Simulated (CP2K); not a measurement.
# Inner-shell spectrum of formylketene, part 2 of 3

Wanted: line positions and strengths at the C K and O K edges of formylketene.

CP2K 2026.2; core excitations of formylketene by linear-response TDDFT with core-valence separation.

So far. Step 2 (Relaxing the start structure): The optimisation converged. Bond lengths (Å): O1–C2 1.166, C2–C3 1.333, C3–C4 1.470, C4–O5 1.226, C–H 1.088 to 1.114.

### 4. GW2X correction, C K edge

Level of this step: core excitations by linear-response TDDFT with core-valence separation, all-electron GAPW, PBEh(45%), GW2X correction of the core level (CP2K).

Changed: GW2X switched on. The orbitals of the earlier run with this functional and basis are copied in, so most of the SCF is skipped.

run.inp

```
&GLOBAL
  PROJECT mol
  RUN_TYPE ENERGY
  PRINT_LEVEL LOW
  PREFERRED_DIAG_LIBRARY SCALAPACK
&END GLOBAL
&FORCE_EVAL
  &DFT
    BASIS_SET_FILE_NAME EMSL_BASIS_SETS
    POTENTIAL_FILE_NAME POTENTIAL
    AUTO_BASIS RI_XAS MEDIUM
    CHARGE 0
    &MGRID
      CUTOFF 300
      REL_CUTOFF 50
      NGRIDS 5
    &END MGRID
    &QS
      METHOD GAPW
    &END QS
    &POISSON
      PERIODIC NONE
      PSOLVER WAVELET
    &END POISSON
    &SCF
      SCF_GUESS RESTART
      EPS_SCF 1.0E-07
      MAX_SCF 60
    &END SCF
    &XC
      &XC_FUNCTIONAL
        &HYB_GGA_XC_PBEH
          _BETA 0.45
        &END HYB_GGA_XC_PBEH
      &END XC_FUNCTIONAL
      &HF
        FRACTION 0.45
        &MEMORY
          MAX_MEMORY 4800
        &END MEMORY
      &END HF
    &END XC
    &XAS_TDP
      &DONOR_STATES
        DEFINE_EXCITED BY_INDEX
        ATOM_LIST 2 3 4
        STATE_TYPES 1s 1s 1s
        N_SEARCH 5
        LOCALIZE
      &END DONOR_STATES
      TAMM_DANCOFF T
      N_EXCITED 30
      GRID C 150 200
      &KERNEL
        RI_REGION 3
        &XC_FUNCTIONAL
          &HYB_GGA_XC_PBEH
            _BETA 0.45
          &END HYB_GGA_XC_PBEH
        &END XC_FUNCTIONAL
        &EXACT_EXCHANGE
          FRACTION 0.45
        &END EXACT_EXCHANGE
      &END KERNEL
      &GW2X
      &END GW2X
    &END XAS_TDP
    &LOCALIZE
    &END LOCALIZE
  &END DFT
  &SUBSYS
    &CELL
      ABC 12 12 12
      PERIODIC NONE
    &END CELL
    &TOPOLOGY
      &CENTER_COORDINATES
      &END CENTER_COORDINATES
    &END TOPOLOGY
    &COORD
      O     2.122516   -0.416816   -1.246868
      C     1.292296   -0.054697   -0.512071
      C     0.310359    0.329075    0.303891
      C    -1.062766   -0.172447    0.148132
      O    -1.452361   -0.967808   -0.699517
      H     0.549515    1.031539    1.099684
      H    -1.759559    0.251154    0.906749
    &END COORD
    &KIND O
      BASIS_SET aug-cc-pVDZ
      POTENTIAL ALL
    &END KIND
    &KIND C
      BASIS_SET aug-cc-pVDZ
      POTENTIAL ALL
    &END KIND
    &KIND H
      BASIS_SET aug-cc-pVDZ
      POTENTIAL ALL
    &END KIND
  &END SUBSYS
&END FORCE_EVAL
```

Command:

```bash
OMP_NUM_THREADS=2 cp2k.psmp -i run.inp -o run.out
```

Numbers of over 12 decimals in the logs are rounded to 6 here.

Output:

```text
 [... SCF ...]
 Total energy:                                              -265.669172
 [...]
  # Start of calculations for donor state of type 1s for atom   3 of kind C
    The following localized MO(s) have been associated with the donor state(s)
    based on the overlap with the components of a minimal STO basis:
                                             Spin   MO index     overlap(sum)
                                                1          5          0.99053
    The next best overlap for spin 1 is 0.00000 for MO with index    1
    Mulliken population analysis retricted to the associated MO(s) yields:
                                                  Spin  MO index     charge
                                                     1         5      0.990
    - GW2X correction for donor MO with spin  1 and MO index    5:
                             iteration                convergence (eV)
                                     1                       11.485412
                                     2                        1.746500
                                     3                        0.017698
                                     4                        0.000002
      Final GW2X shift for this donor MO (eV):   5.849923
    Calculations done:
    First singlet XAS excitation energy (eV):                287.792175
    Ionization potentials for XPS (GW2X):                    292.952012
  # Start of calculations for donor state of type 1s for atom   4 of kind C
    The following localized MO(s) have been associated with the donor state(s)
    based on the overlap with the components of a minimal STO basis:
                                             Spin   MO index     overlap(sum)
                                                1          4          0.99385
    The next best overlap for spin 1 is 0.00000 for MO with index    1
    Mulliken population analysis retricted to the associated MO(s) yields:
                                                  Spin  MO index     charge
                                                     1         4      0.994
    - GW2X correction for donor MO with spin  1 and MO index    4:
                             iteration                convergence (eV)
[...]
Final GW2X shift for this donor MO (eV):   6.660526
    Calculations done:
    First singlet XAS excitation energy (eV):                288.707333
    Ionization potentials for XPS (GW2X):                    295.745887
  # Computing the RI 3-center Exchange integrals for batch    2(/   2) of 1 atoms of kind: C
  # Start of calculations for donor state of type 1s for atom   2 of kind C
    The following localized MO(s) have been associated with the donor state(s)
    based on the overlap with the components of a minimal STO basis:
                                             Spin   MO index     overlap(sum)
                                                1          3          1.00039
    The next best overlap for spin 1 is 0.00000 for MO with index    1
    Mulliken population analysis retricted to the associated MO(s) yields:
                                                  Spin  MO index     charge
                                                     1         3      1.001
    - GW2X correction for donor MO with spin  1 and MO index    3:
                             iteration                convergence (eV)
[...]
3                        0.015692
                                     4                        0.000001
      Final GW2X shift for this donor MO (eV):   6.871022
    Calculations done:
    First singlet XAS excitation energy (eV):                289.338107
    Ionization potentials for XPS (GW2X):                    297.709751
  !===========================================================================!
  !     End of TDDFPT driven X-rays absorption spectroscopy calculations      !
  !===========================================================================!
 ENERGY| Total FORCE_EVAL ( QS ) energy [hartree]           -264.476149
```

The job ended after 21 s (2 threads of Arm Neoverse V1, shared host; peak memory 1.3 GiB; 36 s of CPU time).

The closing ENERGY line (-264.476 Ha) differs from the SCF total energy (-265.669 Ha); it is printed after the GW2X step and isn't used here.

Against PBEh(45%) in aug-cc-pVDZ, the leading lines move by +6.87 eV (C2, to 289.34), +5.85 eV (C3, to 290.59) and +6.66 eV (C4, to 288.71).

```tsv
atom	GW2X shift (eV)	core ionisation energy (eV)	leading line (eV)	term value (eV)
C2	6.87	297.71	289.34	8.37
C3	5.85	292.95	290.59	2.36
C4	6.66	295.75	288.71	7.04
```

### 5. O K edge, PBEh(45%), aug-cc-pVDZ

One atom of each bonding pattern is excited: O1 (bonded to C) and O5 (bonded to C).

Edit run.inp of step 4 so:

```diff
@@ -45,4 +45,4 @@
         DEFINE_EXCITED BY_INDEX
-        ATOM_LIST 2 3 4
-        STATE_TYPES 1s 1s 1s
+        ATOM_LIST 1 5
+        STATE_TYPES 1s 1s
         N_SEARCH 5
@@ -52,3 +52,3 @@
       N_EXCITED 30
-      GRID C 150 200
+      GRID O 150 200
       &KERNEL
@@ -64,4 +64,2 @@
       &END KERNEL
-      &GW2X
-      &END GW2X
     &END XAS_TDP
```

Output:

```text
 [... SCF ...]
 Total energy:                                              -265.669172
 [...]
  # Start of calculations for donor state of type 1s for atom   1 of kind O
    The following localized MO(s) have been associated with the donor state(s)
    based on the overlap with the components of a minimal STO basis:
                                             Spin   MO index     overlap(sum)
                                                1          1          0.99672
[...]
Mulliken population analysis retricted to the associated MO(s) yields:
                                                  Spin  MO index     charge
                                                     1         2      0.997
    Calculations done:
    First singlet XAS excitation energy (eV):                526.415367
  !===========================================================================!
  !     End of TDDFPT driven X-rays absorption spectroscopy calculations      !
  !===========================================================================!
 ENERGY| Total FORCE_EVAL ( QS ) energy [hartree]           -265.669172
```

Wall time 15 s (2 threads); peak memory 1.3 GiB.

133 basis functions. The leading line of an atom is its first one with 35 % of the strongest within 2.5 eV of its lowest line over the strength cut. The first lines with a strength over 0.0015, states within 0.01 eV together:

```tsv
atom	energy (eV)	states	strength, one atom
O1 (bonded to C)	528.46	1	0.0425
	530.83	1	0.0266
	533.73	1	0.0022
	535.72	1	0.0017
	535.95	1	0.0038
	535.97	1	0.0110
	536.51	1	0.0045
O5 (bonded to C)	526.41	1	0.0407
	532.89	1	0.0019
	533.01	1	0.0023
	533.23	1	0.0038
	533.95	1	0.0019
	534.26	1	0.0033
	534.65	1	0.0039
```

On this uncorrected scale the thresholds (GW2X ionisation energy less its shift, from the run below) lie at O1 536.1 and O5 533.1 eV; lines above them are discretised continuum.

Broadened with Gaussians of full width 0.5 eV, alike atoms added (oscillator strength per eV; rows of zeros left out):

```tsv
E (eV)	sum	O1	O5
525.75	0.001	0.000	0.001
526.00	0.011	0.000	0.011
526.25	0.056	0.000	0.056
526.50	0.070	0.000	0.070
526.75	0.022	0.000	0.022
527.00	0.002	0.000	0.002
528.00	0.008	0.008	0.000
528.25	0.050	0.050	0.000
528.50	0.078	0.078	0.000
528.75	0.031	0.031	0.000
529.00	0.003	0.003	0.000
529.75	0.001	0.000	0.001
530.25	0.001	0.001	0.000
530.50	0.015	0.015	0.000
530.75	0.047	0.047	0.000
531.00	0.036	0.036	0.000
531.25	0.008	0.007	0.001
531.50	0.003	0.000	0.002
531.75	0.001	0.000	0.001
532.00	0.002	0.000	0.002
532.25	0.002	0.000	0.002
532.50	0.002	0.000	0.002
532.75	0.006	0.000	0.006
533.00	0.012	0.000	0.011
533.25	0.011	0.000	0.011
533.50	0.008	0.002	0.006
533.75	0.008	0.004	0.004
534.00	0.009	0.002	0.007
534.25	0.009	0.000	0.009
534.50	0.011	0.000	0.011
534.75	0.012	0.000	0.012
535.00	0.012	0.001	0.011
535.25	0.021	0.001	0.020
535.50	0.023	0.005	0.018
535.75	0.027	0.021	0.006
536.00	0.035	0.029	0.006
536.25	0.028	0.016	0.012
536.50	0.025	0.012	0.013
536.75	0.016	0.007	0.009
537.00	0.007	0.002	0.005
537.25	0.007	0.001	0.006
537.50	0.019	0.002	0.017
537.75	0.031	0.008	0.023
538.00	0.027	0.014	0.013
538.25	0.015	0.009	0.006
538.50	0.004	0.003	0.002
538.75	0.002	0.001	0.000
539.00	0.006	0.004	0.003
539.25	0.028	0.018	0.010
539.50	0.038	0.029	0.009
539.75	0.019	0.013	0.005
540.00	0.015	0.006	0.008
```

### 6. GW2X correction, O K edge

Changed: GW2X switched on. The orbitals of the earlier run with this functional and basis are copied in, so most of the SCF is skipped.

Edit run.inp of step 5 so:

```diff
@@ -64,2 +64,4 @@
       &END KERNEL
+      &GW2X
+      &END GW2X
     &END XAS_TDP
```

Output:

```text
 [... SCF ...]
 Total energy:                                              -265.669172
 [...]
  # Start of calculations for donor state of type 1s for atom   1 of kind O
    The following localized MO(s) have been associated with the donor state(s)
    based on the overlap with the components of a minimal STO basis:
                                             Spin   MO index     overlap(sum)
                                                1          1          0.99672
[...]
4                        0.000234
      Final GW2X shift for this donor MO (eV):   4.708367
    Calculations done:
    First singlet XAS excitation energy (eV):                531.123734
    Ionization potentials for XPS (GW2X):                    537.805286
  !===========================================================================!
  !     End of TDDFPT driven X-rays absorption spectroscopy calculations      !
  !===========================================================================!
 ENERGY| Total FORCE_EVAL ( QS ) energy [hartree]           -264.476149
```

Elapsed: 16 s, on 2 threads; peak memory 1.3 GiB.

The closing ENERGY line (-264.476 Ha) differs from the SCF total energy (-265.669 Ha); it is printed after the GW2X step and isn't used here.

Against PBEh(45%) in aug-cc-pVDZ, the leading lines move by +4.73 eV (O1, to 533.19) and +4.71 eV (O5, to 531.12).

```tsv
atom	GW2X shift (eV)	core ionisation energy (eV)	leading line (eV)	term value (eV)
O1	4.74	540.81	533.19	7.62
O5	4.71	537.81	531.12	6.69
```

### 7. Another functional, C K edge

Changed: functional from PBEh(45%) to PBEh(60%).

run.inp

```
&GLOBAL
  PROJECT mol
  RUN_TYPE ENERGY
  PRINT_LEVEL LOW
  PREFERRED_DIAG_LIBRARY SCALAPACK
&END GLOBAL
&FORCE_EVAL
  &DFT
    BASIS_SET_FILE_NAME EMSL_BASIS_SETS
    POTENTIAL_FILE_NAME POTENTIAL
    AUTO_BASIS RI_XAS MEDIUM
    CHARGE 0
    &MGRID
      CUTOFF 300
      REL_CUTOFF 50
      NGRIDS 5
    &END MGRID
    &QS
      METHOD GAPW
    &END QS
    &POISSON
      PERIODIC NONE
      PSOLVER WAVELET
    &END POISSON
    &SCF
      SCF_GUESS ATOMIC
      EPS_SCF 1.0E-07
      MAX_SCF 60
    &END SCF
    &XC
      &XC_FUNCTIONAL
        &HYB_GGA_XC_PBEH
          _BETA 0.60
        &END HYB_GGA_XC_PBEH
      &END XC_FUNCTIONAL
      &HF
        FRACTION 0.6
        &MEMORY
          MAX_MEMORY 4800
        &END MEMORY
      &END HF
    &END XC
    &XAS_TDP
      &DONOR_STATES
        DEFINE_EXCITED BY_INDEX
        ATOM_LIST 2 3 4
        STATE_TYPES 1s 1s 1s
        N_SEARCH 5
        LOCALIZE
      &END DONOR_STATES
      TAMM_DANCOFF T
      N_EXCITED 30
      GRID C 150 200
      &KERNEL
        RI_REGION 3
        &XC_FUNCTIONAL
          &HYB_GGA_XC_PBEH
            _BETA 0.60
          &END HYB_GGA_XC_PBEH
        &END XC_FUNCTIONAL
        &EXACT_EXCHANGE
          FRACTION 0.6
        &END EXACT_EXCHANGE
      &END KERNEL
    &END XAS_TDP
    &LOCALIZE
    &END LOCALIZE
  &END DFT
  &SUBSYS
    &CELL
      ABC 12 12 12
      PERIODIC NONE
    &END CELL
    &TOPOLOGY
      &CENTER_COORDINATES
      &END CENTER_COORDINATES
    &END TOPOLOGY
    &COORD
      O     2.122516   -0.416816   -1.246868
      C     1.292296   -0.054697   -0.512071
      C     0.310359    0.329075    0.303891
      C    -1.062766   -0.172447    0.148132
      O    -1.452361   -0.967808   -0.699517
      H     0.549515    1.031539    1.099684
      H    -1.759559    0.251154    0.906749
    &END COORD
    &KIND O
      BASIS_SET aug-cc-pVDZ
      POTENTIAL ALL
    &END KIND
    &KIND C
      BASIS_SET aug-cc-pVDZ
      POTENTIAL ALL
    &END KIND
    &KIND H
      BASIS_SET aug-cc-pVDZ
      POTENTIAL ALL
    &END KIND
  &END SUBSYS
&END FORCE_EVAL
```

Output:

```text
 [... SCF ...]
 Total energy:                                              -265.671572
 [...]
  # Start of calculations for donor state of type 1s for atom   3 of kind C
    The following localized MO(s) have been associated with the donor state(s)
    based on the overlap with the components of a minimal STO basis:
                                             Spin   MO index     overlap(sum)
                                                1          5          0.99182
[...]
Mulliken population analysis retricted to the associated MO(s) yields:
                                                  Spin  MO index     charge
                                                     1         3      1.001
    Calculations done:
    First singlet XAS excitation energy (eV):                286.054995
  !===========================================================================!
  !     End of TDDFPT driven X-rays absorption spectroscopy calculations      !
  !===========================================================================!
 ENERGY| Total FORCE_EVAL ( QS ) energy [hartree]           -265.671572
```

Wall time 59 s (2 threads); peak memory 1.3 GiB; 100 s of CPU time.

Against PBEh(45%) in aug-cc-pVDZ, the leading lines move by +3.59 eV (C2, to 286.06) and +3.69 eV (C4, to 285.74); the strength of C2's goes from 0.0755 to 0.0836. For C3 the rule picks another line of the list in the two runs, so no shift is given. The next line of C2 over the strength cut lies 2.19 eV higher, against 1.95.

### 8. Another functional, O K edge

Changed: functional from PBEh(45%) to PBEh(60%). The orbitals of the earlier run with this functional and basis are copied in, so most of the SCF is skipped.

Edit run.inp of step 5 so:

```diff
@@ -32,3 +32,3 @@
         &HYB_GGA_XC_PBEH
-          _BETA 0.45
+          _BETA 0.60
         &END HYB_GGA_XC_PBEH
@@ -36,3 +36,3 @@
       &HF
-        FRACTION 0.45
+        FRACTION 0.6
         &MEMORY
@@ -57,3 +57,3 @@
           &HYB_GGA_XC_PBEH
-            _BETA 0.45
+            _BETA 0.60
           &END HYB_GGA_XC_PBEH
@@ -61,3 +61,3 @@
         &EXACT_EXCHANGE
-          FRACTION 0.45
+          FRACTION 0.6
         &END EXACT_EXCHANGE
```

Output:

```text
 [... SCF ...]
 Total energy:                                              -265.671572
 [...]
  # Start of calculations for donor state of type 1s for atom   1 of kind O
    The following localized MO(s) have been associated with the donor state(s)
    based on the overlap with the components of a minimal STO basis:
                                             Spin   MO index     overlap(sum)
                                                1          1          0.99717
[...]
Mulliken population analysis retricted to the associated MO(s) yields:
                                                  Spin  MO index     charge
                                                     1         2      0.997
    Calculations done:
    First singlet XAS excitation energy (eV):                532.108076
  !===========================================================================!
  !     End of TDDFPT driven X-rays absorption spectroscopy calculations      !
  !===========================================================================!
 ENERGY| Total FORCE_EVAL ( QS ) energy [hartree]           -265.671572
```

The job ended after 15 s (2 threads; peak memory 1.3 GiB; 25 s of CPU time).

Against PBEh(45%) in aug-cc-pVDZ, the leading lines move by +5.64 eV (O1, to 534.10) and +5.70 eV (O5, to 532.11); the strength of O1's goes from 0.0425 to 0.0474. The next line of O1 over the strength cut lies 2.92 eV higher, against 2.37.

(Part 2 of 3 ends here.)

[Banner, clock and machine lines of the logs are left out without a mark of their own.]

[Logs are printed without paths, hosts, clocks, repeated set-up lines and the standing remarks that a program may print on its own settings, such as how far it seeks lower states.]

[Hosts, paths, dates, database ids (printed as entryN), source tags and the programs' standing remarks are cut or masked in the printed files.]
